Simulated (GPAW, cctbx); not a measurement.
# Ca3GeO: deformation density and structure factors from DFT

Question: by how much does bonding change the X-ray structure factors of Ca3GeO, how firmly does DFT give the change, and what does a routine refinement make of it?

The structure was built from the perovskite structure type, with a starting volume within about 10 % of a database entry's, and then relaxed; it need not be the stable form. All numbers below are calculated.

### 1. Relax the structure

The density hangs on the geometry, so cell and atoms are relaxed first, with the symmetry held. The cutoff is set higher than for the density because stress converges slowly with plane waves.

Settings: GPAW 26.7.0, PBE, 900 eV, 4×4×4 k-points, Fermi–Dirac width 0.1 eV, BFGS to 0.03 eV/Å.

```text
cell
1.0
     4.887667864    0.000000000    0.000000000
     0.000000000    4.887667864    0.000000000
     0.000000000    0.000000000    4.887667864
Ge O Ca
1 1 3
Direct
0.000000000 0.000000000 0.000000000
0.500000000 0.500000000 0.500000000
0.000000000 0.500000000 0.500000000
0.500000000 0.000000000 0.500000000
0.500000000 0.500000000 0.000000000
```

```console
$ OMP_NUM_THREADS=1 mpirun -n 4 gpaw python run.py > gpaw.log
```

```text
BFGS:    0      -23.403633        0.618498
BFGS:    1      -23.419571        0.585120
BFGS:    2      -23.544667        0.050110
BFGS:    3      -23.545483        0.004908
cell  4.7461 4.7461 4.7461  90.00 90.00 90.00
volume 106.905 A^3, largest force 0.000 eV/A, largest stress 0.04 GPa
```

After 3 steps the volume has changed by -8.4 % and the energy by -0.142 eV; the largest stress left is 0.04 GPa. It took 42 s on 4 cores of Arm Neoverse V1 (shared host), peak memory 0.89 GiB.

Relaxed structure: Pm-3m (no. 221), a = 4.7461 Å, b = 4.7461 Å, c = 4.7461 Å, α = 90.00°, β = 90.00°, γ = 90.00°.

| atom | mult. | x | y | z |
| --- | --- | --- | --- | --- |
| Ge1 | 1 | 0 | 0 | 0 |
| Ca1 | 3 | 0 | 1/2 | 1/2 |
| O1 | 1 | 1/2 | 1/2 | 1/2 |

### 2. Density and charge transfer

X-rays see the whole electron density, so the PAW density is rebuilt with its core regions. Subtracting spherical free atoms from the same code cancels the cores and leaves the deformation density Δρ, the part due to bonding.

Settings: PBE, 550 eV, 5×5×5 k-points, Fermi–Dirac width 0.1 eV; primitive cell of 5 atoms.

```console
$ OMP_NUM_THREADS=1 mpirun -n 4 gpaw python run.py > gpaw.log
```

```text
|iter:   1|       0s |  -24.432135 | +0.31 |       |
|iter:   2|       1s |  -24.236500 | -1.07 | -1.10 |
|iter:   3|       1s |  -23.382439 | -0.66 | -1.15 |
...
|iter:   9|       4s |  -23.363259c| -6.42 | -4.25c|
|iter:  10|       4s |  -23.363259c| -7.11 | -4.66c|
|iter:  11|       5s |  -23.363259c| -7.60c| -5.39c|
```

```text
grid (54, 54, 54)  electrons 100.000  moved by bonding 1.178 e
deformation density beyond 0.5 A of the nuclei: max 0.150, min -0.043 e/A^3
atom        x       y       z   Voronoi charge  moment
Ge1    0.0000  0.0000  0.0000     -0.366       0.00
Ca2    0.0000  0.5000  0.5000      0.258       0.00
Ca3    0.5000  0.0000  0.5000      0.258       0.00
Ca4    0.5000  0.5000  0.0000      0.258       0.00
O 5    0.5000  0.5000  0.5000     -0.408       0.00
mean inner potential of superposed free atoms 16.729 V
total magnetic moment 0.000 muB
```

Deformation density in a plane through the shortest contact of the Ca atom at the origin, in 0.01 e/Å³ (clipped at ±99); x from -1.6 to 4.0 Å, y from 2.4 down to -2.4 Å:

```text
  0   2   3   2   1   1   3   3   1  -1  -2  -2  -1   1   2   3
 -1   0   2   3   3   3   3   1   0  -2  -3  -4  -3  -1   1   2
 -3  -2   0   1   1   1   0  -1  -2  -3  -4  -4  -3  -2  -1   0
 -2  -3  -2  -1   0   0  -2  -3  -2  -1   0   0  -1  -2  -3  -2
  2  -2  -3  -1   3   2  -2  -3  -1   5   9   9   7   1  -2  -2
  9   1  -1   4   .   0   2  -1   4  11  11   .  14   7   0   0
 11   3   2   6   .   .   7   1   7  15   .   .  11   9   2   3
  9   1  -1   4   .   0   2  -1   4  11  11   .  14   7   0   0
  2  -2  -3  -1   3   2  -2  -3  -1   5   9   9   7   1  -2  -2
 -2  -3  -2  -1   0   0  -2  -3  -2  -1   0   0  -1  -2  -3  -2
 -3  -2   0   1   1   1   0  -1  -2  -3  -4  -4  -3  -2  -1   0
 -1   0   2   3   3   3   3   1   0  -2  -3  -4  -3  -1   1   2
  0   2   3   2   1   1   3   3   1  -1  -2  -2  -1   1   2   3
```

Atoms in or within 0.15 Å of the plane: Ca (0.0, 0.0), O (2.4, 0.0) Å. Dots mark points within about 0.45 Å of a nucleus; large values next to them are atomic features.

O gains most (-0.41 e) and Ca loses most (+0.26 e), as electronegativity suggests. Such charges fall far short of formal ones, since overlapping free atoms already put density on their neighbours. Along the shortest contact from the Ca atom at the map's origin, Ca–O at 2.37 Å, Δρ is +0.02 e/Å³ at the midpoint and highest, +0.15, 1.76 Å from Ca (points within 0.5 Å of a nucleus left out): little sits at the middle, as in a polar contact, whose build-up shifts to the more electronegative atom. At the midpoints of other shortest contacts it is +0.02 (Ge–Ca, 3.36 Å) and -0.04 (Ca–Ca, 3.36 Å) e/Å³. Point values carry grid noise of about 0.01 e/Å³. The run needed 11 iterations, 9.6 s.

### 3. From the density to structure factors

The Fourier components of Δρ, added to those of the free atoms, give the static X-ray structure factors; the Mott–Bethe relation turns them into the Fourier components V of the potential that fast electrons feel.

```text
static structure factors of the conventional cell: F in electrons, V (Mott-Bethe) in volts
   h  k  l      d  |F| table  |F| free   |F| DFT   change   |V| free  |V| DFT  change %
   0  1  0  4.7461     5.015     4.996     4.869   -0.127     0.962    0.839    -12.7
   0  1  1  3.3560    18.268    18.236    18.681    0.446     0.852    0.637    -25.3
   1  1  1  2.7402    64.661    64.726    64.498   -0.228     6.205    6.278      1.2
   0  2  0  2.3730    72.645    72.599    72.983    0.384     6.616    6.523     -1.4
   0  2  1  2.1225     5.919     5.909     5.457   -0.452     0.369    0.281    -23.7
   1  2  1  1.9376    15.465    15.378    15.330   -0.048     0.744    0.752      1.0
   0  2  2  1.6780    61.600    61.532    61.598    0.066     4.644    4.636     -0.2
   1  2  2  1.5820     6.420     6.336     6.339    0.003     0.251    0.251      0.1
   0  3  0  1.5820     6.420     6.336     6.343    0.007     0.251    0.251      0.3
   0  3  1  1.5008    13.819    13.724    13.699   -0.025     0.606    0.609      0.4
   1  3  1  1.4310    48.891    48.858    48.862    0.004     3.085    3.085     -0.0
   2  2  2  1.3701    54.298    54.275    54.223   -0.052     3.680    3.684      0.1
   0  3  2  1.3163     6.448     6.360     6.407    0.047     0.175    0.179      2.0
   1  3  2  1.2684    12.517    12.446    12.435   -0.011     0.521    0.522      0.1
```

The largest X-ray change is -0.45 e on 021, 7.6 % of |F|. For electrons V goes as (Z − F)/g², so a change of F counts against Z − F, which is small at low angle and wherever the atoms' terms cancel: |V| of 011 moves by -25.3 % (0.85 to 0.64 V) against +2.4 % in |F|. The tabulated Hartree–Fock atoms differ from the free DFT atoms by up to 0.10 e, so the choice of reference atom matters too.

### 4. The functional ladder

The same geometry is run with other functionals, to see whether the bonding signal is larger than the spread between approximations. Free atoms are LDA for LDA and PBE otherwise. Any other changed setting is in the row's label.

```csv
run,ΔF 021 (e),ΔF 011 (e),ΔF 020 (e),q(O) (e),moved (e),time
PBE,-0.452,+0.446,+0.384,-0.408,1.178,9.6 s
LDA,-0.427,+0.433,+0.367,-0.395,1.134,9.5 s
RPBE,-0.472,+0.455,+0.406,-0.415,1.256,9.7 s
```

At the base's settings ΔF(021) spans -0.472 to -0.427 e, a spread of 10 % of the PBE value; over the three listed reflections the spread is at most 10 %, so sign and size hold across the functionals. Times are from shared hosts.

### 5. Refining ordinary atoms against data with bonding

Routine crystallography fits spherical atoms. To see the bias, intensities are simulated from tabulated atoms plus the DFT change ΔF, so that bonding alone can misfit (4944 reflections of the full sphere, merged to the counts below, to 0.45 Å, 1 % proportional noise plus counting noise, assumed isotropic U as listed, Δρ smeared by the mean U) and refined with cctbx over different ranges.

```
                    range  data      R1  GooF  U Ge1 (true 0.0092)  U Ca1 (true 0.0108)  U O1 (true 0.0139)  largest shift (Å)  Δρ max, min (e/Å³)
                 all data   163  0.0045  1.77               0.0092               0.0108              0.0138             0.0000         0.20, -0.12
 low resolution, d > 0.84    33  0.0046  3.37               0.0092               0.0109              0.0136             0.0000         0.13, -0.06
     high order, d < 0.75   118  0.0046  1.08               0.0092               0.0108              0.0138             0.0000         0.12, -0.09
occupancies free, d > 0.7    53  0.0038  2.33               0.0091               0.0109              0.0151             0.0000         0.09, -0.05
```

With all data GooF is 1.77, so the misfit of spherical atoms stands above the noise; the top residual peak lies 0.46 Å from O and 1.91 Å from Ca. No U is off by more than 3 s.u. at low resolution. Symmetry fixes every coordinate, so the shifts are zero by construction. With Ge1 held at 1 and the scale free, the other occupancies refine to Ca1 1.002(0.002) and O1 1.034(0.009), on sites that are all full: they absorb part of the misfit, and only ratios to the fixed site mean anything.

### 6. Answer

Bonding moves 1.18 e in the primitive cell of Ca3GeO and changes the structure factors of the conventional cell in the table above by at most 0.45 e (021, 7.6 %). The shortest bond, Ca–O, has Δρ = +0.02 e/Å³ at its midpoint, low for a shared bond; with the charge transfer this is a polar contact. At the base's settings ΔF(021) spans -0.472 to -0.427 e, a spread of 10 % of the PBE value; over the three listed reflections the spread is at most 10 %, so sign and size hold across the functionals. With all data GooF is 1.77, so the misfit of spherical atoms stands above the noise. Limits: static density, frozen cores, no spin–orbit coupling.

[Outputs are excerpts: Python notices, other lines and further rows are left out; steps that failed or that the build refused (PBEsol, TPSS) are not shown.]

[Logs are printed without paths, hosts, clocks, repeated set-up lines and the standing remarks that a program may print on its own settings, such as how far it seeks lower states.]
